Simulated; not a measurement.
# SiC/AlN/NbN: a contact from a semiconductor to a metal

Aim: where the metal's Fermi level sits in the semiconductor's gap in SiC/AlN/NbN, and what the stack passes. The semiconductor is SiC zinc blende(111), undoped, with its far face capped by hydrogen, and the metal is NbN rock salt(111), with AlN wurtzite(0001) between them (whole bilayers). After relaxation the nearest pair at the metal is N–Al at 1.86 Å, along the normal. The common net has a side of 3.097 Å, which strains the semiconductor by +0.0 %, the layer between by -1.1 % and the metal by -0.9 %, against typed lattice constants near PBE's. The first steps treat the bulk crystals alone.

Program: an electronic-structure code. Level of theory: PBE DFT, plane waves, PAW files, in the first sound run; inputs show where later runs differ. Results are calculated unless marked as measured.

**1. The starting structure**

Symmetry: F-43m, No. 216, cubic system. The conventional cell has a = 4.380 Å, b = 4.380 Å, c = 4.380 Å, α = 90.00°, β = 90.00°, γ = 90.00°. Si has 4 C at 1.90 Å nearest. Nearest to C lie 4 Si at 1.90 Å. Farther neighbours are not listed.

**2. Layer spacing of the electrode, electrode SiC zinc blende(111)**

The electrode is held to the junction's net and relaxed along the normal; its spacing is used for the ideal lead layers.

Contents of input.yaml:

```yaml
crystal:
  lattice:
    - [3.097, 0.0, 0.0]
    - [-1.5485, 2.6820806755, 0.0]
    - [0.0, 0.0, 7.5866014998]
  atoms:
    - { symbol: Si, position: [0.0, 0.0, 0.0] }
    - { symbol: C, position: [0.0, 0.0, 0.25] }
    - { symbol: Si, position: [0.3333333333, 0.6666666667, 0.3333333333] }
    - { symbol: C, position: [0.3333333333, 0.6666666667, 0.5833333333] }
    - { symbol: Si, position: [0.6666666667, 0.3333333333, 0.6666666667] }
    - { symbol: C, position: [0.6666666667, 0.3333333333, 0.9166666667] }
kpoints:
  mp_grid: { grid: [12, 12, 4] }
scf:
  occupations: { method: fermi_dirac, width: 0.1 }
  max_iter: 150
hamiltonian:
  xc: pbe
relax:
  f_tol: 0.01
  max_steps: 40
  cell: { fix: [a, b, angles] }
```

Run with:

```sh
dft run input.yaml --threads 4 --pin off --max-ram 16384MiB --backend cpu --events-out ev --progress --plain --runs-dir out
```

Numbers of over 12 decimals in the logs are rounded to 6 here.

The log of the run:

```text
Engine: dft, aarch64-unknown-linux-gnu
Pseudopotentials: kind: paw
Pseudopotential: Si, paw, valence charge 4, recommended cutoff 420 eV (normal), Si.paw
Pseudopotential: C, paw, valence charge 4, recommended cutoff 420 eV (normal), C.paw
Functional definition: PBE
  parameter kappa = 0.804
  parameter beta = 0.066725
  exchange = pbe_x(kappa = kappa, mu = beta*pi^2/3)
  correlation = pbe_c(beta = beta)
Crystal: 6 atoms, lattice volume = 63.017 Å³
Basis set: ecut = 420 eV, 1225 PW (Γ), exchange–correlation on 48×48×108 points (8 copies of the dense FFT grid, shifted against one another)
Bands: 18, of which v1, the nominal top of the filled ones, is band 12 counted from 1 (11 counted from 0)
Symmetry: 18 space group operations
Space group: R3m (ITA 160), of the structure as read, at distance tolerance 4.0e-5 Å
k-points: 69 of 576 (time reversal used)
Non-local potential: Si, projectors of the file, l = 0: 2, l = 1: 2, l = 2: 2
Non-local potential: C, projectors of the file, l = 0: 2, l = 1: 2, l = 2: 1
PAW form: soft (Blöchl's): semilocal exchange-correlation on the pseudo side does not see the compensation charge
PAW one-centre angular grid: Si, 110 points (default); XC on 64 Gauss nodes
PAW one-centre angular grid: C, 110 points (default); XC on 64 Gauss nodes
Initial density: superposition of atomic densities (neutral atoms: chi_scale 0, normalization atom), corrected by the library's trained network
Initial wavefunctions: pseudopotential atomic-orbital guess
Functional: x = pbe(κ = 0.804, μ = 0.219515), c = pbe(β = 0.066725)
SCF iter   1: F=—  HF=-2661.480583 eV  |F-HF|=—  |Δ(HF+E_count)|=         —  Δρ=2.38e-3  dr2=3.80e-3  ethr=1.77e-3  ⟨swp⟩=5.7  Hψ=7146  notcnv=0
preconditioner: auto → none  [insulator: Δε(μ)=1.348 eV  Ē_g=11.854 eV  σ=0.100 eV  W_gap=1.00  n_scr=4 (ndim 8)  ℏωp=22.9 eV  f_vac=0.000  D(μ)=0.00/eV (n_scr^D=0)  ε∞_Penn≈4.7]
SCF iter   2: F=—  HF=-2661.480514 eV  |F-HF|=—  |Δ(HF+E_count)|=   6.86e-5  Δρ=5.54e-4  dr2=5.85e-5  ethr=1.58e-5  ⟨swp⟩=2.3  Hψ=2590  notcnv=0
SCF iter   3: F=—  HF=-2661.480679 eV  |F-HF|=—  |Δ(HF+E_count)|=   1.65e-4  Δρ=2.58e-4  dr2=1.20e-5  ethr=2.44e-7  ⟨swp⟩=2.8  Hψ=1980  notcnv=0
iter 4 did not close the SCF: its close was put off for the readings that it lacked (scf_convergence_deferred on its scf_iter line)
SCF iter   4: F=-2661.480725 eV  HF=-2661.480725 eV  |F-HF|=1.88e-7  |Δ(HF+E_count)|=   4.61e-5  Δρ=1.36e-5  dr2=5.17e-8  ethr=5.01e-8  ⟨swp⟩=2.0  Hψ=1946  notcnv=0
iter 5 did not close the SCF: its close was put off for the readings that it lacked (scf_convergence_deferred on its scf_iter line)
SCF iter   5: F=-2661.480725 eV  HF=-2661.480725 eV  |F-HF|=7.41e-10  |Δ(HF+E_count)|=   2.12e-7  Δρ=1.49e-6  dr2=9.24e-10  ethr=2.16e-10  ⟨swp⟩=2.0  Hψ=1968  notcnv=0
SCF iter   6: F=-2661.480725 eV  HF=-2661.480725 eV  |F-HF|=3.09e-11  |Δ(HF+E_count)|=  8.72e-10  Δρ=2.40e-7  dr2=2.16e-11  ethr=3.85e-12  ⟨swp⟩=1.4  Hψ=3467  notcnv=0
SCF 1 converged in 6 iterations: F = -2661.480725 eV  dr2 = 2.16e-11
  greatest PAW one-centre occupation: 0.643 electrons in one spin orbital (limit 2), on the C atom at site 5 (counted from 0), in its partial waves of l = 0
relax step   1: F+E_penalty+E_count = -2661.48072521 eV  Δ(F+E_penalty+E_count) = +0.000e0 eV  max|allowed force component| = 6.019e-4 eV/Å  Δτ_max = 0.0000 Å  P = -0.028 GPa  Ω = 63.017 Å³  fix = [a, b, alpha, beta, gamma]  reactions: a -0.015, b -0.015 GPa  (6 SCF iters, dr2 threshold 1.00e-7 eV, accepted)
Crystal: 6 atoms, lattice volume = 63.013 Å³
Initial density: handed on by an earlier stage of this run
Initial wavefunctions: those handed on with the density
iter 1 solved again at ethr=1.37e-9 eV; its pass at ethr=3.10e-3 eV (dr2=3.29e-7 eV) is discarded
SCF iter   1: F=—  HF=-2661.480711 eV  |F-HF|=—  |Δ(HF+E_count)|=         —  Δρ=2.20e-5  dr2=3.34e-7  ethr=1.37e-9  ⟨swp⟩=2.7  Hψ=6870  notcnv=0
preconditioner: auto → none  [insulator: Δε(μ)=1.373 eV  Ē_g=11.864 eV  σ=0.100 eV  W_gap=1.00  n_scr=4 (ndim 8)  ℏωp=22.9 eV  f_vac=0.000  D(μ)=0.00/eV (n_scr^D=0)  ε∞_Penn≈4.7]
SCF iter   2: F=—  HF=-2661.480735 eV  |F-HF|=—  |Δ(HF+E_count)|=   2.39e-5  Δρ=5.92e-6  dr2=1.72e-8  ethr=1.37e-9  ⟨swp⟩=2.0  Hψ=2070  notcnv=0
iter 3 did not close the SCF: its close was put off for the readings that it lacked (scf_convergence_deferred on its scf_iter line)
SCF iter   3: F=-2661.480735 eV  HF=-2661.480735 eV  |F-HF|=8.64e-11  |Δ(HF+E_count)|=   4.45e-9  Δρ=1.91e-6  dr2=1.30e-9  ethr=7.19e-11  ⟨swp⟩=2.1  Hψ=2054  notcnv=0
iter 4 did not close the SCF: its close was put off for the readings that it lacked (scf_convergence_deferred on its scf_iter line)
SCF iter   4: F=-2661.480735 eV  HF=-2661.480735 eV  |F-HF|=1.64e-11  |Δ(HF+E_count)|=  2.50e-11  Δρ=3.09e-7  dr2=2.37e-11  ethr=5.40e-12  ⟨swp⟩=2.0  Hψ=2072  notcnv=0
iter 5 did not close the SCF: its close was put off for the readings that it lacked (scf_convergence_deferred on its scf_iter line)
SCF iter   5: F=-2661.480735 eV  HF=-2661.480735 eV  |F-HF|=9.09e-13  |Δ(HF+E_count)|=  1.86e-11  Δρ=2.91e-8  dr2=3.26e-13  ethr=1.00e-12  ⟨swp⟩=1.0  Hψ=1242  notcnv=0
iter 6 did not close the SCF: its close was put off for the readings that it lacked (scf_convergence_deferred on its scf_iter line)
SCF iter   6: F=-2661.480735 eV  HF=-2661.480735 eV  |F-HF|=4.55e-13  |Δ(HF+E_count)|=  4.55e-13  Δρ=5.73e-9  dr2=1.10e-14  ethr=1.00e-12  ⟨swp⟩=1.0  Hψ=1242  notcnv=0
SCF iter   7: F=-2661.480735 eV  HF=-2661.480735 eV  |F-HF|=0.00e0  |Δ(HF+E_count)|=  1.36e-12  Δρ=1.24e-9  dr2=7.56e-16  ethr=1.00e-12  ⟨swp⟩=1.0  Hψ=2760  notcnv=0
SCF 2 converged in 7 iterations: F = -2661.480735 eV  dr2 = 7.56e-16
relax step   2: F+E_penalty+E_count = -2661.48073472 eV  Δ(F+E_penalty+E_count) = -9.504e-6 eV  max|allowed force component| = 1.022e-3 eV/Å  Δτ_max = 0.0000 Å  P = -0.011 GPa  Ω = 63.013 Å³  energy of the carried Pulay correction = +8.637e-6 eV  fix = [a, b, alpha, beta, gamma]  reactions: a -0.010, b -0.010 GPa  (7 SCF iters, dr2 threshold 7.10e-9 eV, accepted)
Initial wavefunctions: pseudopotential atomic-orbital guess (no wavefunctions were taken with the density)
iter 1 solved again at ethr=7.88e-8 eV; its pass at ethr=3.10e-3 eV (dr2=1.89e-5 eV) is discarded
SCF iter   1: F=—  HF=-2661.480711 eV  |F-HF|=—  |Δ(HF+E_count)|=         —  Δρ=4.10e-6  dr2=4.73e-9  ethr=7.88e-8  ⟨swp⟩=3.0  Hψ=10492  notcnv=0
eigensolver tolerance schedule: the retry pair's looser diagonalisation over-reported the residual by 3996.91 of it (diagonalisation noise at 0.11 of the residual, at the tolerance the schedule requests for it); recorded, not acted on — ethr = c·dr2/N_el stays at c = 1.0e-1
SCF iter   2: F=—  HF=-2661.480735 eV  |F-HF|=—  |Δ(HF+E_count)|=   2.40e-5  Δρ=2.24e-6  dr2=1.79e-9  ethr=1.97e-11  ⟨swp⟩=3.0  Hψ=2815  notcnv=0
SCF iter   3: F=—  HF=-2661.480735 eV  |F-HF|=—  |Δ(HF+E_count)|=  2.13e-10  Δρ=1.44e-6  dr2=6.54e-10  ethr=7.44e-12  ⟨swp⟩=1.0  Hψ=1242  notcnv=0
SCF iter   4: F=—  HF=-2661.480735 eV  |F-HF|=—  |Δ(HF+E_count)|=  4.27e-11  Δρ=9.20e-7  dr2=2.44e-10  ethr=2.73e-12  ⟨swp⟩=1.0  Hψ=1242  notcnv=0
SCF iter   5: F=—  HF=-2661.480735 eV  |F-HF|=—  |Δ(HF+E_count)|=  1.82e-12  Δρ=7.00e-7  dr2=1.37e-10  ethr=1.02e-12  ⟨swp⟩=1.0  Hψ=1242  notcnv=0
SCF iter   6: F=—  HF=-2661.480735 eV  |F-HF|=—  |Δ(HF+E_count)|=  9.09e-13  Δρ=5.39e-7  dr2=8.16e-11  ethr=1.00e-12  ⟨swp⟩=1.0  Hψ=1242  notcnv=0
iter 7 did not close the SCF: its close was put off for the readings that it lacked (scf_convergence_deferred on its scf_iter line)
SCF iter   7: F=-2661.480735 eV  HF=-2661.480735 eV  |F-HF|=1.82e-12  |Δ(HF+E_count)|=  9.09e-13  Δρ=2.86e-7  dr2=2.31e-11  ethr=1.00e-12  ⟨swp⟩=1.0  Hψ=1242  notcnv=0
iter 8 did not close the SCF: its close was put off for the readings that it lacked (scf_convergence_deferred on its scf_iter line)
SCF iter   8: F=-2661.480735 eV  HF=-2661.480735 eV  |F-HF|=4.55e-13  |Δ(HF+E_count)|=  9.09e-13  Δρ=1.04e-7  dr2=3.04e-12  ethr=1.00e-12  ⟨swp⟩=1.0  Hψ=1242  notcnv=0
iter 9 did not close the SCF: its close was put off for the readings that it lacked (scf_convergence_deferred on its scf_iter line)
SCF iter   9: F=-2661.480735 eV  HF=-2661.480735 eV  |F-HF|=4.55e-13  |Δ(HF+E_count)|=  9.09e-13  Δρ=3.64e-8  dr2=3.63e-13  ethr=1.00e-12  ⟨swp⟩=1.0  Hψ=1242  notcnv=0
iter 10 did not close the SCF: its close was put off for the readings that it lacked (scf_convergence_deferred on its scf_iter line)
SCF iter  10: F=-2661.480735 eV  HF=-2661.480735 eV  |F-HF|=1.36e-12  |Δ(HF+E_count)|=  4.55e-13  Δρ=3.81e-10  dr2=8.67e-17  ethr=1.00e-12  ⟨swp⟩=1.0  Hψ=1242  notcnv=0
SCF iter  11: F=-2661.480735 eV  HF=-2661.480735 eV  |F-HF|=9.09e-13  |Δ(HF+E_count)|=  9.09e-13  Δρ=4.02e-10  dr2=8.26e-17  ethr=1.00e-12  ⟨swp⟩=1.0  Hψ=2766  notcnv=0
SCF 3 converged in 11 iterations: F = -2661.480735 eV  dr2 = 8.26e-17
relax step   3: F+E_penalty+E_count = -2661.48073472 eV  Δ(F+E_penalty+E_count) = +2.274e-12 eV  max|allowed force component| = 1.022e-3 eV/Å  Δτ_max = 0.0000 Å  P = -0.012 GPa  Ω = 63.013 Å³  fix = [a, b, alpha, beta, gamma]  reactions: a -0.011, b -0.011 GPa  stress off target by 1.37e-2 GPa on what of the cell is left free  SCF on the basis re-selected at this cell (its energy is not comparable with the rows above)  (11 SCF iters)
basis re-selected at this cell: Δ(F+E_penalty+E_count) = +2.274e-12 eV, ΔP = -0.000 GPa vs the last step (what re-selecting the basis moved, of the pressure what is left beyond the Pulay correction that the steps carried, after the strain that the cell walked since its last selection, with what the two solves' SCF thresholds leave and, on support functions, any second-order correction that the steps lacked; it is no  [...]
SCF converged after 11 iterations
Free energy (F): -2661.480735 eV
Harris-Foulkes:  -2661.480735 eV  (|F-HF|=9.09e-13)
Internal energy: -2661.480680 eV  (E = F + TS)
E sigma→0 (E₀):  -2661.480708 eV
Entropy (-TS):   -0.000054 eV (-0.009 meV/atom)
Fermi energy:    10.071551 eV
--- Per-component energies (eV) ---
  E_band       = 82.509951
  E_kinetic    = 404.742827
  E_local      = -315.956988  (includes V_loc(G=0)·N_el)
  E_nonlocal   = 154.990211
  E_hartree    = 96.611039
  E_xc         = -315.708293
  E_vxc        = -327.066085  (∫ρ·V_xc dr)
  E_paw        = -1836.062422  (= ΣΔE_a)
  E_vpaw       = -27.422126  (= ΣTr[D̂ρ^β])
  E_aug_tail   = 0.000034  (compensation charges beyond the density's cutoff)
  E_ewald      = -850.097088
  E_smearing   = -0.000054  (= −TS)
  E_closure    = 0.000000  (closes the sum)
  Σ components = -2661.480735   (vs F -2661.480735, Δ=0.00e0)
--- Forces (eV/Å), atoms counted from 1 ---
  atom   1  Si    -0.00000000     0.00000000     0.00102225
  atom   2  C      0.00000000    -0.00000000    -0.00102214
  atom   3  Si    -0.00000000     0.00000000     0.00102225
  atom   4  C      0.00000000    -0.00000000    -0.00102214
  atom   5  Si    -0.00000000     0.00000000     0.00102225
  atom   6  C      0.00000000    -0.00000000    -0.00102214
  max |Σ_I F_I| component: 3.54e-7 eV/Å
--- Stress (GPa, compression-positive) ---
       -0.010601       0.000000      -0.000000
        0.000000      -0.010601      -0.000000
       -0.000000      -0.000000      -0.013740
  P = ⅓ Tr σ = -0.0116 GPa (-0.116 kbar)
--- Relaxed structure (2 steps of the walk, 2 accepted, 1 SCFs on fresh bases) ---
  F+E_penalty+E_count = -2661.48073472 eV   max|allowed force component| = 1.022e-3 eV/Å   (the final SCF, on the basis selected at the relaxed cell)
  cell:  # Å, volume = 63.0125 Å³
    - [3.097000, 0, 0]
    - [-1.548500, 2.682081, 0]
    - [0, 0, 7.586017]
  atoms:
    - { symbol: Si, position: [0, 0, -3.873759538431512e-6] }
    - { symbol: C, position: [0, 0, 0.250004] }
    - { symbol: Si, position: [0.333333, 0.666667, 0.333329] }
    - { symbol: C, position: [0.333333, 0.666667, 0.583337] }
    - { symbol: Si, position: [0.666667, 0.333333, 0.666663] }
    - { symbol: C, position: [0.666667, 0.333333, 0.916671] }
```

Elapsed: 6.8 s, on 4 threads of Arm Neoverse V1, shared host; peak memory 0.43 GiB.

Little changed from the start: no atom moved by 0.005 Å and no cell edge by 0.1 %.

This step gave:

```yaml
free_energy: -2661.4807 eV
fermi_energy: 10.07 eV
pressure: -0.01165 GPa
```

(Part 1 of 5 ends here.)

[Logs are printed without paths, hosts, clocks, repeated set-up lines and the standing remarks that a program may print on its own settings, such as how far it seeks lower states.]

[Hosts, paths, dates, database ids (printed as entryN), source tags and the programs' standing remarks are cut or masked in the printed files.]
